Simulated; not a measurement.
# Electron–phonon scattering in IrAu in the L10 ordering

Aim: how strongly do electrons couple to phonons in IrAu in the L10 ordering, and what resistivity does that give? The first relaxation steps of the session are not shown, so no cell shown is the starting entry, unless a step says so.

Method: DFT PBE, scalar-relativistic, plane waves, PAW; PAW set soft_1.

The structure was built from a prototype and need not be the compound's stable phase.

**1. The cell after earlier relaxation steps**

Symmetry: P4/mmm, No. 123, tetragonal system. Conventional cell: a = 2.851 Å, b = 2.851 Å, c = 3.952 Å, α = 90.00°, β = 90.00°, γ = 90.00°. Au has 8 Ir at 2.82 Å and 4 Au at 2.85 Å nearest. Ir has 8 Au at 2.82 Å and 4 Ir at 2.85 Å nearest. Farther neighbours are not listed.

**2. Tight relaxation**

Residual forces and stress shift phonon frequencies, so the cell is relaxed again, with tight thresholds and the mesh and smearing of this input. Earlier relaxation steps are not shown.

File input.yaml:

```yaml
crystal:
  lattice:
    - [2.8510108472, 0.0, 0.0]
    - [0.0, 2.8510108472, 0.0]
    - [0.0, 0.0, 3.9519190669]
  atoms:
    - { symbol: Au, position: [0.0, 0.0, 0.0] }
    - { symbol: Ir, position: [0.5, 0.5, 0.5] }
kpoints:
  mp_grid: { grid: [10, 10, 8] }
hamiltonian:
  xc: pbe
  pseudopotentials: { kind: paw, paw: { folder: soft_1 } }
scf:
  occupations: { method: methfessel_paxton, width: 0.2 }
output:
  forces: true
  stress: true
  eigenvalues: true
relax:
  adjacent_minimum: "off"
  f_tol: 0.001
  max_steps: 60
  cell: { stress_tol: 0.01 }
```

Run with:

```console
> dft run input.yaml --threads 4 --pin off --max-ram 12288MiB --backend cpu --events-out ev --progress --plain --runs-dir out
```

Numbers of over 12 decimals in the logs are rounded to 6 here.

The program printed:

```text
[the first part of the log is left out]
  E_hartree    = 1168.900848
  E_xc         = -445.018916
  E_vxc        = -517.472320  (∫ρ·V_xc dr)
  E_paw        = -18995.941375  (= ΣΔE_a)
  E_vpaw       = -675.382699  (= ΣTr[D̂ρ^β])
  E_aug_tail   = 0.002051  (compensation charges beyond the density's cutoff)
  E_ewald      = -5349.416955
  E_smearing   = -0.006887  (= −TS)
  E_closure    = 0.000000  (closes the sum)
  Σ components = -25087.003408   (vs F -25087.003408, Δ=0.00e0)
--- Forces (eV/Å), atoms counted from 1 ---
  atom   1  Au    -0.00000000    -0.00000000     0.00000000
  atom   2  Ir     0.00000000     0.00000000     0.00000000
  max |Σ_I F_I| component: 9.31e-29 eV/Å
--- Stress (GPa, compression-positive) ---
       -0.000589       0.000000       0.000000
        0.000000      -0.000589       0.000000
        0.000000       0.000000      -0.001996
  P = ⅓ Tr σ = -0.0011 GPa (-0.011 kbar)
--- Band table (eV; the first three rows and the last of 105) ---
  k-point 0: bands = ["-84.0571", "-70.0207", "-35.4354", "-35.3210", "-35.3210", "-26.8053", "-26.7425", "-26.7425", "11.9007", "14.8553", "15.1245", "17.4757", "17.4757", "18.4108", "18.8827", "20.1350", "22.2954", "22.2954", "22.3013", "23.6344", "30.1039", "32.3924"]
  k-point 1: bands = ["-84.0571", "-70.0207", "-35.4353", "-35.3210", "-35.3210", "-26.8069", "-26.7427", "-26.7427", "12.1039", "14.9318", "15.1886", "17.5485", "17.5485", "18.2986", "18.9040", "19.9592", "22.0639", "22.0639", "22.2658", "22.6689", "31.4333", "32.8719"]
  k-point 2: bands = ["-84.0571", "-70.0207", "-35.4350", "-35.3208", "-35.3208", "-26.8108", "-26.7430", "-26.7430", "12.6909", "15.1077", "15.3630", "17.7478", "17.7478", "18.0109", "18.9572", "19.3611", "21.0883", "21.5178", "21.5178", "22.1783", "34.1628", "34.1628"]
  k-point 104: bands = ["-84.0475", "-69.9989", "-35.4405", "-35.4405", "-35.4112", "-26.9664", "-26.9664", "-26.7675", "15.5734", "16.4094", "16.4094", "17.0522", "18.0717", "18.0717", "18.3514", "20.1218", "20.9398", "23.4267", "26.7781", "29.1454", "29.4193", "29.4193"]
--- Relaxed structure (5 steps of the walk, 4 accepted, 1 SCFs on fresh bases) ---
  F+E_penalty+E_count = -25087.00340760 eV   max|allowed force component| = 5.443e-29 eV/Å   (the final SCF, on the basis selected at the relaxed cell)
  cell:  # Å, volume = 32.1160 Å³
    - [2.851913, 0, 0.0]
    - [0, 2.851913, 0.0]
    - [0.0, 0.0, 3.948655]
  atoms:
    - { symbol: Au, position: [0, 0, 0.0] }
    - { symbol: Ir, position: [0.500000, 0.500000, 0.500000] }
```

Wall time 4.7 s (4 threads of Intel Xeon Platinum 8375C at 2.90GHz (Ice Lake), shared host); peak memory 0.47 GiB; 17 s of CPU time.

Little changed from the start: no atom moved by 0.005 Å and no cell edge by 0.1 %.

Numbers from this step:

```yaml
pressure: -0.001058 GPa
volume_per_atom: 16.06 Å³/atom
metallic_on_mesh: yes
gap_on_the_k_mesh: 0 eV
```

The largest force is now zero by symmetry and the largest stress component 0.0020 GPa, small enough for phonons.

**3. Resistivity: q 2×2×2, k 8×8×6, scattering 12×12×8**

Phonons, couplings and the Boltzmann equation in one run.

File input.yaml:

```yaml
crystal:
  lattice:
    - [2.8519133106, 0.0, 0.0]
    - [0.0, 2.8519133106, 0.0]
    - [0.0, 0.0, 3.9486547909]
  atoms:
    - { symbol: Au, position: [0.0, 0.0, 0.0] }
    - { symbol: Ir, position: [0.5, 0.5, 0.5] }
kpoints:
  mp_grid: { grid: [8, 8, 6] }
hamiltonian:
  xc: pbe
  pseudopotentials: { kind: paw, paw: { folder: soft_1 } }
scf:
  occupations: { method: methfessel_paxton, width: 0.2 }
output:
  eigenvalues: true
phonons:
  method: dfpt
  qmesh: [2, 2, 2]
  temperatures: { t_max: 1000, t_step: 50 }
  qpath:
    path:
      - [[0.0, 0.0, 0.0], [0.0, 0.5, 0.0], [0.5, 0.5, 0.0], [0.0, 0.0, 0.0], [0.0, 0.0, 0.5], [0.0, 0.5, 0.5], [0.5, 0.5, 0.5], [0.0, 0.0, 0.5]]
      - [[0.0, 0.5, 0.0], [0.0, 0.5, 0.5]]
      - [[0.5, 0.5, 0.0], [0.5, 0.5, 0.5]]
    npoints: 10
  electrical_resistivity:
    mesh: [12, 12, 8]
    temperatures: [20.0, 50.0, 77.0, 100.0, 150.0, 200.0, 300.0, 400.0, 600.0, 800.0]
```

The program printed:

```text
[the first part of the log is left out]
  E_xc         = -445.006992
  E_vxc        = -517.456711  (∫ρ·V_xc dr)
  E_paw        = -18995.920074  (= ΣΔE_a)
  E_vpaw       = -675.344871  (= ΣTr[D̂ρ^β])
  E_aug_tail   = 0.002051  (compensation charges beyond the density's cutoff)
  E_ewald      = -5349.416955
  E_smearing   = -0.001595  (= −TS)
  E_closure    = 0.000000  (closes the sum)
  Σ components = -25086.980192   (vs F -25086.980192, Δ=0.00e0)
--- Band table (eV; the first three rows and the last of 60) ---
  k-point 0: bands = ["-84.0737", "-70.0177", "-35.4526", "-35.3364", "-35.3364", "-26.8024", "-26.7389", "-26.7389", "11.8992", "14.8530", "15.1174", "17.4642", "17.4642", "18.4179", "18.8702", "20.1366", "22.2909", "22.2909", "22.3048", "23.6307", "30.1030", "32.3900"]
  k-point 1: bands = ["-84.0737", "-70.0177", "-35.4524", "-35.3363", "-35.3363", "-26.8051", "-26.7392", "-26.7392", "12.2579", "14.9834", "15.2288", "17.5912", "17.5912", "18.2248", "18.9066", "19.8162", "21.8988", "21.8988", "22.1198", "22.2441", "32.2762", "33.2235"]
  k-point 2: bands = ["-84.0737", "-70.0177", "-35.4520", "-35.3361", "-35.3361", "-26.8106", "-26.7397", "-26.7397", "13.2519", "15.1874", "15.4999", "17.7959", "17.9044", "17.9044", "18.6767", "18.9832", "20.3788", "21.1253", "21.1253", "22.1193", "35.3259", "35.3259"]
  k-point 59: bands = ["-84.0642", "-69.9959", "-35.4559", "-35.4559", "-35.4284", "-26.9627", "-26.9627", "-26.7645", "15.5626", "16.3975", "16.3975", "17.0587", "18.0696", "18.0696", "18.3398", "20.1083", "20.9451", "23.4369", "26.7689", "29.1515", "29.4257", "29.4257"]
--- Phonons (Γ-DFPT): 4 representative perturbations + reference (Σ response iterations 18) ---
  ASR residual: 4.254e-5 → 0.000e0 eV/Å²; symmetrization residual: 3.040e-7 eV/Å²
  ASR residual per site (eV/Å²): 4.25e-5 8.71e-6
  Γ frequencies (cm⁻¹): 0.00 0.00 0.00 118.99 118.99 180.03
--- Phonons (arbitrary-q DFPT): 6 irreducible q on the 2×2×2 mesh ---
  q = [0.0000, 0.0000, 0.0000] (star 1, of the zone-centre solve; hermiticity 5.24e-8, symmetrization 1.61e-12): -0.00 0.00 0.00 118.99 118.99 180.03
  q = [0.0000, 0.0000, -0.5000] (star 1, 4 solved perturbations in 320 linear systems a pass and spin channel, the states on 100 of 384 k-point pairs; hermiticity 6.27e-14, symmetrization 6.70e-13): 70.28 70.28 80.18 80.18 116.05 136.47
  q = [0.0000, -0.5000, 0.0000] (star 2, 6 solved perturbations on 100 of 384 k-point pairs; hermiticity 1.08e-9, symmetrization 1.33e-9): 62.41 75.72 87.99 108.48 111.90 161.23
  q = [0.0000, -0.5000, -0.5000] (star 2, 6 solved perturbations on 100 of 384 k-point pairs; hermiticity 4.72e-8, symmetrization 1.46e-14): -11.16 72.83 79.39 81.19 169.96 183.95
  q = [-0.5000, -0.5000, 0.0000] (star 1, 4 solved perturbations in 320 linear systems a pass and spin channel, the states on 100 of 384 k-point pairs; hermiticity 3.46e-8, symmetrization 6.90e-13): 37.46 37.46 107.01 112.45 170.12 170.12
  q = [-0.5000, -0.5000, -0.5000] (star 1, 4 solved perturbations in 320 linear systems a pass and spin channel, the states on 100 of 384 k-point pairs; hermiticity 3.90e-11, symmetrization 2.36e-11): -46.80 77.31 77.31 111.69 145.17 145.17
  sum rule: each row above includes the acoustic sum rule's correction from the zone centre's row sums; it moved no ω² by more than (0.24 cm⁻¹)²
  mesh force constants: q→R imaginary residual 2.84e-17; ASR residual 4.254e-5 → 0.000e0 eV/Å²; symmetrization residual 5.329e-15 eV/Å²
  interpolated dispersion: 93 rows × 6 modes
  density of states and harmonic sums: on the 22×22×16 q-mesh, interpolated from the force constants of a 2×2×2 supercell (no non-analytic term)
  largest difference from the sums on the solved wave vectors: F 2.04e-1 eV, S 2.66e-4 and C_V 6.25e-5 eV/K
  zero-point energy: 0.036484 eV/cell   skipped modes (ω ≤ 0): 30, of them read as no rigid motion or as one in doubt: 27 (2.415e-2 modes/cell left out, lowest -46.80 cm⁻¹)   left out of the sums: 4.09e-3 of the cell's modes: C_V's classical limit lies that fraction below 3 k_B per atom; for a crystal, a wire or a layer, F and S can be off by more, and a phonons.interpolated_qmesh denser along its periods is the remedy for the sampling
Error: electrical resistivity: the mode of lowest frequency at the wavevector [-0.5000, -0.5000, -0.5000] is imaginary, -46.80 cm⁻¹ (written negative): the force constants describe an unstable lattice; relax the structure, enlarge phonons.supercell (under dfpt, kpoints.mp_grid), or, with a block electrical_resistivity or superconductivity, name a file of force constants under which the crystal is stable (phonons.electron_phonon_force_constants)
The harmonic force constants that this run solved are whole in <dir>
```

Elapsed: 39 s, on 4 threads; peak memory 0.66 GiB.

The run ended with an error.

The program's message: “electrical resistivity: the mode of lowest frequency at the wavevector [-0.5000, -0.5000, -0.5000] is imaginary, -46.80 cm⁻¹ (written negative): the force constants describe an unstable lattice; relax …”

The run stops because a mode is imaginary on the scattering mesh, where no scattering rate is defined; denser k meshes, other smearings and, between solved wavevectors, finer q meshes show whether the instability is real.

(Part 1 of 3 ends here.)

[Logs are printed without paths, hosts, clocks, repeated set-up lines and the standing remarks that a program may print on its own settings, such as how far it seeks lower states.]

[Hosts, paths, dates, database ids (printed as entryN), source tags and the programs' standing remarks are cut or masked in the printed files.]
